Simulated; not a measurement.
## Lattice dynamics of NaCSeN (built on the sites of a database entry of NaCNO)

Wanted: vibrations and spectra of NaCSeN (built on the sites of a database entry of NaCNO); the cell is already relaxed. After the zone centre comes a 3×3×3 q mesh on a 6×6×6 k mesh.

Method: DFT PBEsol, scalar-relativistic, plane waves, PAW.

The structure was built from a prototype and need not be the compound's stable phase.

### Step 1. Set-up

The structure is trigonal, space group R3m (No. 160). Conventional cell: a = 4.213 Å, b = 4.213 Å, c = 16.881 Å, α = 90.00°, β = 90.00°, γ = 120.00°. Nearest to Na lie 3 N at 2.62 Å and 3 Se at 2.97 Å. Nearest to C lie 1 N at 1.19 Å and 1 Se at 1.77 Å. N has 1 C at 1.19 Å and 3 Na at 2.62 Å nearest. Nearest to Se lie 1 C at 1.77 Å and 3 Na at 2.97 Å. Farther neighbours and most contacts between anions are not listed.

### Step 2. Linear response at the zone centre

The cell comes from relaxations at this level that are not shown. The zone centre comes first: it holds the modes that light can see, as far as symmetry allows. The response to a homogeneous field gives the Born charges and the dielectric tensor, and its change with displacement the Raman tensors.

input.yaml

```yaml
crystal:
  lattice:
    - [2.1062654337, 1.2160529151, 5.627016546]
    - [-2.1062654337, 1.2160529151, 5.627016546]
    - [0.0, -2.4321058303, 5.627016546]
  atoms:
    - { symbol: Na, position: [0.522886027, 0.522886027, 0.522886027] }
    - { symbol: C, position: [-0.0156782734, -0.0156782734, -0.0156782734] }
    - { symbol: "N", position: [0.9138691333, 0.9138691333, 0.9138691333] }
    - { symbol: Se, position: [0.0889231133, 0.0889231133, 0.0889231133] }
kpoints:
  mp_grid: { grid: [6, 6, 6] }
hamiltonian:
  xc: pbesol
scf:
  occupations: { method: fixed }
output:
  eigenvalues: true
phonons:
  method: dfpt
  dielectric: true
  rigid_motions: translations
  raman: true
```

On the command line:

```
> dft run input.yaml --threads 4 --pin off --max-ram 14336MiB --backend cpu --events-out ev --progress --plain --runs-dir out
```

Numbers of over 12 decimals in the logs are rounded to 6 here.

The program printed:

```text
Engine: dft, aarch64-unknown-linux-gnu
Pseudopotentials: kind: paw
Pseudopotential: Na, paw, valence charge 9, recommended cutoff 420 eV (normal), Na.paw
Pseudopotential: C, paw, valence charge 4, recommended cutoff 420 eV (normal), C.paw
Pseudopotential: N, paw, valence charge 5, recommended cutoff 420 eV (normal), N.paw
Pseudopotential: Se, paw, valence charge 16, recommended cutoff 420 eV (normal), Se.paw
Functional definition: PBEsol
  exchange = pbesol_x
  correlation = pbesol_c
Crystal: 4 atoms, lattice volume = 86.476 Å³
Basis set: ecut = 420 eV, 1687 PW (Γ), exchange–correlation on 90×90×90 points (8 copies of the dense FFT grid, shifted against one another)
Bands: 21, of which v1, the nominal top of the filled ones, is band 17 counted from 1 (16 counted from 0)
Symmetry: 6 space group operations
k-points: 68 of 216 (irreducible under 2 space group operations, time reversal used)
Non-local potential: Na, projectors of the file, l = 0: 3, l = 1: 2, l = 2: 1
Non-local potential: C, projectors of the file, l = 0: 2, l = 1: 2, l = 2: 1
Non-local potential: N, projectors of the file, l = 0: 2, l = 1: 2, l = 2: 1
Non-local potential: Se, projectors of the file, l = 0: 2, l = 1: 2, l = 2: 3, l = 3: 1
PAW form: soft (Blöchl's): semilocal exchange-correlation on the pseudo side does not see the compensation charge
PAW frozen core: Na, regenerated for the run's functional, and the local potential with it (the file was generated under x = pbe(κ = 0.804, μ = 0.219515), c = pbe(β = 0.066725))
PAW frozen core: C, regenerated for the run's functional, and the local potential with it (the file was generated under x = pbe(κ = 0.804, μ = 0.219515), c = pbe(β = 0.066725))
PAW frozen core: N, regenerated for the run's functional, and the local potential with it (the file was generated under x = pbe(κ = 0.804, μ = 0.219515), c = pbe(β = 0.066725))
PAW frozen core: Se, regenerated for the run's functional, and the local potential with it (the file was generated under x = pbe(κ = 0.804, μ = 0.219515), c = pbe(β = 0.066725))
PAW one-centre angular grid: Na, 110 points (default); XC on 64 Gauss nodes
PAW one-centre angular grid: C, 110 points (default); XC on 64 Gauss nodes
PAW one-centre angular grid: N, 110 points (default); XC on 64 Gauss nodes
PAW one-centre angular grid: Se, 590 points (default); XC on 64 Gauss nodes
Initial density: superposition of atomic densities (neutral atoms: chi_scale 0, normalization atom), corrected by the library's trained network
Initial wavefunctions: pseudopotential atomic-orbital guess
Functional: x = pbesol(κ = 0.804, μ = 0.123457), c = pbesol(β = 0.046)
SCF iter   1: F=—  HF=-7525.725792 eV  |F-HF|=—  |Δ(HF+E_count)|=         —  Δρ=3.47e-3  dr2=8.19e-3  ethr=1.77e-3  ⟨swp⟩=5.0  Hψ=5792  notcnv=0  defer=128
preconditioner: auto → Resta (q_TF=auto, 2.335 Å⁻¹)  ε∞=3.0  [insulator: Δε(μ)=3.049 eV  Ē_g=11.283 eV  n_scr=22 (ndim 8)  ℏωp=16.0 eV  f_vac=0.190  ε∞_Penn≈3.0]
SCF iter   2: F=—  HF=-7525.724930 eV  |F-HF|=—  |Δ(HF+E_count)|=   8.62e-4  Δρ=1.44e-3  dr2=1.91e-3  ethr=2.41e-5  ⟨swp⟩=2.3  Hψ=2770  notcnv=0  defer=134
SCF iter   3: F=—  HF=-7525.725497 eV  |F-HF|=—  |Δ(HF+E_count)|=   5.66e-4  Δρ=9.08e-4  dr2=7.22e-4  ethr=5.63e-6  ⟨swp⟩=2.0  Hψ=2110  notcnv=0  defer=134
SCF iter   4: F=—  HF=-7525.725560 eV  |F-HF|=—  |Δ(HF+E_count)|=   6.36e-5  Δρ=2.19e-4  dr2=4.45e-5  ethr=2.12e-6  ⟨swp⟩=2.0  Hψ=2110  notcnv=0  defer=134
SCF iter   5: F=—  HF=-7525.725621 eV  |F-HF|=—  |Δ(HF+E_count)|=   6.10e-5  Δρ=5.68e-5  dr2=4.10e-6  ethr=1.31e-7  ⟨swp⟩=2.0  Hψ=1934  notcnv=0  defer=109
SCF iter   6: F=—  HF=-7525.725632 eV  |F-HF|=—  |Δ(HF+E_count)|=   1.03e-5  Δρ=2.38e-5  dr2=7.13e-7  ethr=1.20e-8  ⟨swp⟩=2.0  Hψ=2176  notcnv=0
SCF iter   7: F=—  HF=-7525.725641 eV  |F-HF|=—  |Δ(HF+E_count)|=   9.93e-6  Δρ=8.89e-6  dr2=1.16e-7  ethr=2.10e-9  ⟨swp⟩=2.6  Hψ=2342  notcnv=0
SCF iter   8: F=—  HF=-7525.725642 eV  |F-HF|=—  |Δ(HF+E_count)|=   1.25e-7  Δρ=2.96e-6  dr2=9.84e-9  ethr=3.41e-10  ⟨swp⟩=2.0  Hψ=1904  notcnv=0
SCF iter   9: F=—  HF=-7525.725642 eV  |F-HF|=—  |Δ(HF+E_count)|=   9.99e-9  Δρ=9.49e-7  dr2=1.04e-9  ethr=2.89e-11  ⟨swp⟩=2.0  Hψ=2516  notcnv=0
SCF iter  10: F=-7525.725642 eV  HF=-7525.725642 eV  |F-HF|=5.28e-11  |Δ(HF+E_count)|=   1.81e-9  Δρ=2.46e-7  dr2=7.67e-11  ethr=1.00e-12  ⟨swp⟩=6.9  Hψ=9393  notcnv=0
SCF 1 converged in 10 iterations: F = -7525.725642 eV  dr2 = 7.67e-11
  greatest PAW one-centre occupation: 1.000 electrons in one spin orbital (limit 2), on the Se atom at site 3 (counted from 0), in its partial waves of l = 2
NSCF: frozen V_eff on 5 k-points
DFPT response loops at Γ: preconditioner auto → none (the input reference at scf.mixing.eps_inf says where Resta's filter doesn't serve); β = 0.50; Broyden in place of MSR1
── the response to a field inside a basis, on 8×8×8 k-points: an SCF that follows is theirs, and a resumed run solves both again ──
Bands: 18, of which v1, the nominal top of the filled ones, is band 17 counted from 1 (16 counted from 0)
k-points: 60 of 512 (time reversal used)
Initial density: handed on by an earlier stage of this run
Initial wavefunctions: pseudopotential atomic-orbital guess (no wavefunctions were taken with the density)
Eigensolver: Dense (60 Hₖ)
SCF iter   1: F=—  HF=-7525.723894 eV  |F-HF|=—  |Δ(HF+E_count)|=         —  Δρ=1.88e-4  dr2=5.71e-6  ethr=1.00e-1
preconditioner: auto → Resta (q_TF=auto, 2.335 Å⁻¹)  ε∞=3.5  [insulator: Δε(μ)=3.129 eV  Ē_g=10.123 eV  n_scr=22 (ndim 8)  ℏωp=16.0 eV  f_vac=0.187  ε∞_Penn≈3.5]
SCF iter   2: F=—  HF=-7525.723898 eV  |F-HF|=—  |Δ(HF+E_count)|=   4.15e-6  Δρ=9.39e-5  dr2=1.63e-6  ethr=1.68e-8
SCF iter   3: F=—  HF=-7525.723900 eV  |F-HF|=—  |Δ(HF+E_count)|=   1.86e-6  Δρ=3.18e-5  dr2=3.69e-7  ethr=4.79e-9
SCF iter   4: F=—  HF=-7525.723900 eV  |F-HF|=—  |Δ(HF+E_count)|=   9.64e-8  Δρ=7.24e-6  dr2=3.60e-8  ethr=1.09e-9
SCF iter   5: F=—  HF=-7525.723900 eV  |F-HF|=—  |Δ(HF+E_count)|=   1.11e-9  Δρ=1.85e-6  dr2=2.71e-9  ethr=1.06e-10
SCF iter   6: F=—  HF=-7525.723900 eV  |F-HF|=—  |Δ(HF+E_count)|=   1.35e-9  Δρ=3.33e-7  dr2=1.14e-10  ethr=7.98e-12
SCF iter   7: F=-7525.723900 eV  HF=-7525.723900 eV  |F-HF|=1.82e-12  |Δ(HF+E_count)|=  1.31e-10  Δρ=6.37e-8  dr2=7.24e-12  ethr=1.00e-12
SCF 1 converged in 7 iterations: F = -7525.723900 eV  dr2 = 7.24e-12
DFPT response loops at Γ: mixed as the last ones told, above
DFPT response loops at Γ: mixed as the last ones told, above
SCF converged after 10 iterations
Free energy (F): -7525.725642 eV
Harris-Foulkes:  -7525.725642 eV  (|F-HF|=5.28e-11)
Internal energy: -7525.725642 eV  (E = F + TS)
E sigma→0 (E₀):  -7525.725642 eV
Fermi energy:    2.428752 eV
--- Per-component energies (eV) ---
  E_band       = -726.214487
  E_kinetic    = 454.347386
  E_local      = -4788.345222  (includes V_loc(G=0)·N_el)
  E_nonlocal   = -401.523795
  E_hartree    = 2067.410609
  E_xc         = -245.769409
  E_vxc        = -278.605498  (∫ρ·V_xc dr)
  E_paw        = -2339.036227  (= ΣΔE_a)
  E_vpaw       = 153.092083  (= ΣTr[D̂ρ^β])
  E_aug_tail   = -0.000557  (compensation charges beyond the density's cutoff)
  E_ewald      = -2273.920771
  E_core_change = 1.112344  (= ΣΔE_core)
  E_smearing   = -0.000000  (= −TS)
  E_closure    = -0.000000  (closes the sum)
  Σ components = -7525.725642   (vs F -7525.725642, Δ=0.00e0)
--- Band table (eV; the first three rows and the last of 68) ---
  k-point 0: bands = [... 13 lower, -1.5449, -1.3878, 2.1557, 2.1557, 5.5104, 7.2419, 7.4115, 7.4115]
  k-point 1: bands = [... 13 lower, -1.5749, -1.4415, 1.7759, 2.0454, 5.7810, 7.0502, 7.4209, 7.8095]
  k-point 2: bands = [... 13 lower, -1.6342, -1.5598, 1.2208, 1.8413, 5.8075, 6.9725, 7.4330, 8.5885]
  k-point 67: bands = [... 13 lower, -1.6011, -1.6011, 2.4288, 2.4288, 6.3784, 6.8773, 6.8773, 7.8015]
--- Phonons (Γ-DFPT): 8 representative perturbations + reference, on 68 of 216 k-points (Σ response iterations 29) ---
  k mesh reduced under 2 symmetry operations, with k and −k counted as one. Each operation leaves every solved perturbation unchanged. A smaller set is not considered because the run solves the response to a homogeneous field
  ASR residual: 2.388e-4 → 0.000e0 eV/Å²; symmetrization residual: 8.880e-6 eV/Å²
  ASR residual per site (eV/Å²): 2.39e-4 6.16e-5 1.91e-4 9.78e-5
  Γ frequencies (cm⁻¹): 0.00 0.00 0.00 47.28 47.28 127.91 139.09 139.09 423.34 423.34 620.47 2019.41
  ε∞ (high-frequency dielectric tensor):
        2.463577     0.000000     0.000000
        0.000000     2.463577    -0.000000
        0.000000    -0.000000     3.934793
  ε⁰ (static dielectric tensor: ions relaxed, cell fixed):
        8.052166    -0.000000     0.000000
       -0.000000     8.052166    -0.000000
        0.000000    -0.000000     8.807300
  ε⁰ − ε∞ (ionic part):
        5.588588    -0.000000     0.000000
       -0.000000     5.588588     0.000000
        0.000000     0.000000     4.872507
  softest optical mode at Γ: 47.28 cm⁻¹; the repairs (sum rule, projections) moved no ω² at Γ by more than (2.47 cm⁻¹)²
  Born effective charges Z* (e; rows j = field, columns β = displacement):
    site 0:
         1.10663    0.00000    0.00000
         0.00000    1.10663   -0.00000
         0.00000   -0.00000    1.54453
    site 1:
        -0.27454   -0.00000    0.00000
        -0.00000   -0.27454   -0.00000
         0.00000   -0.00000    2.56104
    site 2:
        -0.58622    0.00000   -0.00000
        -0.00000   -0.58622    0.00000
         0.00000    0.00000   -2.61282
    site 3:
        -0.24587   -0.00000   -0.00000
         0.00000   -0.24587    0.00000
        -0.00000    0.00000   -1.49275
  Z* charge neutrality: 1.498e-3 e pre-enforcement
  solved inside a basis spanned on kpoints, on 8×8×8 k-points: ε∞ is read to err by 9.8e-3, Z* by 1.7e-2 e (field_mesh: kpoints solves on kpoints); Z* is corrected for what the basis lacks
  Raman tensors (in the event stream and the table raman_tensors.tsv): an entry may err by 1.1e-1 Å², one of the second-order susceptibility by 3.7e-2 pm/V (basis, points and sum rule); their sum over the sites missed zero by 1.620e-4 Å² ahead of its enforcement
  optical modes at Γ without the LO–TO term, one row a degenerate level:
      ω (cm⁻¹)  modes    IR ((D/Å)²/amu)  static Raman (Å⁴/amu)  depolarisation
         47.28      2             0.6370                25.3732           0.750
        127.91      1             3.1367                 3.0592           0.241
        139.09      2             3.2516                 0.2739           0.750
        423.34      2             0.0262                 0.2145           0.750
        620.47      1             0.0049               162.7210           0.131
       2019.41      1            23.7461              1270.1866           0.387
  optical modes at Γ + LO–TO along q̂ = [1.0000, 0.0000, 0.0000]:
      ω (cm⁻¹)  modes    IR ((D/Å)²/amu)  static Raman (Å⁴/amu)  depolarisation
         47.28      1             0.3185                12.6866           0.750
         61.59      1             0.0723                12.5412           0.750
        127.91      1             3.1367                 3.0592           0.241
        139.09      1             1.6258                 0.1369           0.750
        192.97      1             1.8682                 3.5890           0.750
        423.34      1             0.0131                 0.1072           0.750
        423.51      1             0.0169                 0.1221           0.750
        620.47      1             0.0049               162.7210           0.131
       2019.41      1            23.7461              1270.1866           0.387
  optical modes at Γ + LO–TO along q̂ = [0.0000, 1.0000, 0.0000]:
      ω (cm⁻¹)  modes    IR ((D/Å)²/amu)  static Raman (Å⁴/amu)  depolarisation
         47.28      1             0.3185                12.6866           0.750
         61.59      1             0.0723                12.5412           0.750
        127.91      1             3.1367                 3.0592           0.241
        139.09      1             1.6258                 0.1369           0.750
        192.97      1             1.8682                 3.5890           0.750
        423.34      1             0.0131                 0.1072           0.750
        423.51      1             0.0169                 0.1221           0.750
        620.47      1             0.0049               162.7210           0.131
       2019.41      1            23.7461              1270.1866           0.387
  optical modes at Γ + LO–TO along q̂ = [0.0000, 0.0000, 1.0000]:
      ω (cm⁻¹)  modes    IR ((D/Å)²/amu)  static Raman (Å⁴/amu)  depolarisation
         47.28      2             0.6370                25.3732           0.750
        139.09      2             3.2516                 0.2739           0.750
        187.94      1             2.9169                 0.9035           0.063
        423.34      2             0.0262                 0.2145           0.750
        620.50      1             0.0051               161.5837           0.130
       2056.10      1            23.9658              1080.0611           0.348
```

Wall time 3.1 min (4 threads of Arm Neoverse V2, shared host); peak memory 1.4 GiB.

This step gave:

```
gap on the k-mesh                                       : 3.082 eV
volume per atom                                         : 21.62 Å³
sum-rule residual before enforcement                    : 2.39e-4 eV/Å²
miss of the charge sum rule                             : 0.001498 e
estimated error of the dielectric tensor                : 0.009823
estimated error of the Born charges                     : 0.01721 e
point group                                             : 3m
highest optical mode at the zone centre (no LO-TO term) : 2019 cm⁻¹
lowest optical zone-centre mode                         : 47.28 cm⁻¹
mean high-frequency dielectric constant                 : 2.954
largest Born charge (third of the trace)                : -1.262 e
mean static dielectric constant                         : 8.304
top of the zone-centre spectrum with the field          : 2056 cm⁻¹
```

Without the LO-TO term. Patterns of degenerate modes are one choice out of their space. The modes at Γ (shares of kinetic energy by element, %):

| mode | frequency (cm⁻¹) | symmetry | Na % | C % | N % | Se % |
| --- | --- | --- | --- | --- | --- | --- |
| 1 | 0.0 | acoustic | 18 | 9 | 11 | 62 |
| 2 | 0.0 | acoustic | 18 | 9 | 11 | 62 |
| 3 | 0.0 | acoustic | 18 | 9 | 11 | 62 |
| 4 | 47.3 | E | 1 | 15 | 59 | 26 |
| 5 | 47.3 | E | 1 | 15 | 59 | 26 |
| 6 | 127.9 | A1 | 82 | 1 | 2 | 15 |
| 7 | 139.1 | E | 81 | 4 | 4 | 10 |
| 8 | 139.1 | E | 81 | 4 | 4 | 10 |
| 9 | 423.3 | E | 0 | 72 | 26 | 2 |
| 10 | 423.3 | E | 0 | 72 | 26 | 2 |
| 11 | 620.5 | A1 | 0 | 29 | 48 | 23 |
| 12 | 2019.4 | A1 | 0 | 61 | 39 | 0 |

Displacements in mode 4 (47.3 cm⁻¹), the largest set to 1:
```
Na1  0.00  0.08  0.00
C2   0.00  0.54  0.00
N3   0.00  1.00  0.00
Se4  0.00 -0.28  0.00
```

Displacements in mode 12 (2019.4 cm⁻¹), the largest set to 1:
```
Na1  0.00  0.00 -0.01
C2   0.00  0.00  1.00
N3   0.00  0.00 -0.75
Se4  0.00  0.00 -0.02
```

Optical modes at the zone centre, without and with the macroscopic field of the longitudinal modes; each column is sorted by frequency, so a row need not hold one and the same mode. Modes with and without the field, by row:

| rank among optical modes | no field (cm⁻¹) | q along (1, 0, 0) (cm⁻¹) | q along (0, 0, 1) (cm⁻¹) |
| --- | --- | --- | --- |
| 1 | 47.3 | 47.3 | 47.3 |
| 2 | 47.3 | 61.6 | 47.3 |
| 3 | 127.9 | 127.9 | 139.1 |
| 4 | 139.1 | 139.1 | 139.1 |
| 5 | 139.1 | 193 | 187.9 |
| 6 | 423.3 | 423.3 | 423.3 |
| 7 | 423.3 | 423.5 | 423.3 |
| 8 | 620.5 | 620.5 | 620.5 |
| 9 | 2019 | 2019 | 2056 |

Born charge (rows field, columns displacement) (e), principal values of the symmetric part by kind of site:

| atom | atoms with these values | low | middle | high | mean |
| --- | --- | --- | --- | --- | --- |
| Na1 | 1 | 1.11 | 1.11 | 1.54 | 1.25 |
| C2 | 1 | -0.27 | -0.27 | 2.56 | 0.67 |
| N3 | 1 | -2.61 | -0.59 | -0.59 | -1.26 |
| Se4 | 1 | -1.49 | -0.25 | -0.25 | -0.66 |

In full for Na1:

```
1.11 0.00 0.00
0.00 1.11 0.00
0.00 0.00 1.54
```

High-frequency dielectric tensor:

```
2.46 0.00 0.00
0.00 2.46 0.00
0.00 0.00 3.93
```

Static dielectric tensor (ions relaxed, fixed cell):

```
8.05 0.00 0.00
0.00 8.05 0.00
0.00 0.00 8.81
```

Transverse modes. Infrared lines, with heights relative to the strongest:

| position (cm⁻¹) | label | relative intensity |
| --- | --- | --- |
| 47 | E | 2.7 |
| 128 | A1 | 13 |
| 139 | E | 14 |
| 423 | E | 0.1 |
| 620 | A1 | 0.0 |
| 2019 | A1 | 100 |

Activity x (w_L - w)^4 (n + 1)/w, 532 nm, 300 K; modes without the macroscopic field alone. Lines of the Raman spectrum (strongest = 100):

| position (cm⁻¹) | label | relative intensity |
| --- | --- | --- |
| 47 | E | 100 |
| 128 | A1 | 1.9 |
| 139 | E | 0.1 |
| 423 | E | 0.0 |
| 620 | A1 | 9.2 |
| 2019 | A1 | 15 |

Static second-order susceptibility (pm/V), twice the coefficient d of second-harmonic generation. Second order susceptibility, by row:

| field along | xx | yy | zz | yz | xz | xy |
| --- | --- | --- | --- | --- | --- | --- |
| x | 0 | 0 | 0 | 0 | -4.87 | 1 |
| y | 1 | -1 | 0 | -4.87 | 0 | 0 |
| z | -4.87 | -4.87 | 11.75 | 0 | 0 | 0 |

Before it was imposed, the acoustic sum rule was missed by 2.4e-4 eV/Å² and the charge sum rule by 0.0015 e. Small misses are needed for a sound result but don't prove that mesh and cutoff are converged. The lowest optical mode is real, 47.3 cm⁻¹.

(Continued in part 2 of 2.)

[Logs are printed without paths, hosts, clocks, repeated set-up lines and the standing remarks that a program may print on its own settings, such as how far it seeks lower states.]

[Hosts, paths, dates, database ids (printed as entryN), source tags and the programs' standing remarks are cut or masked in the printed files.]
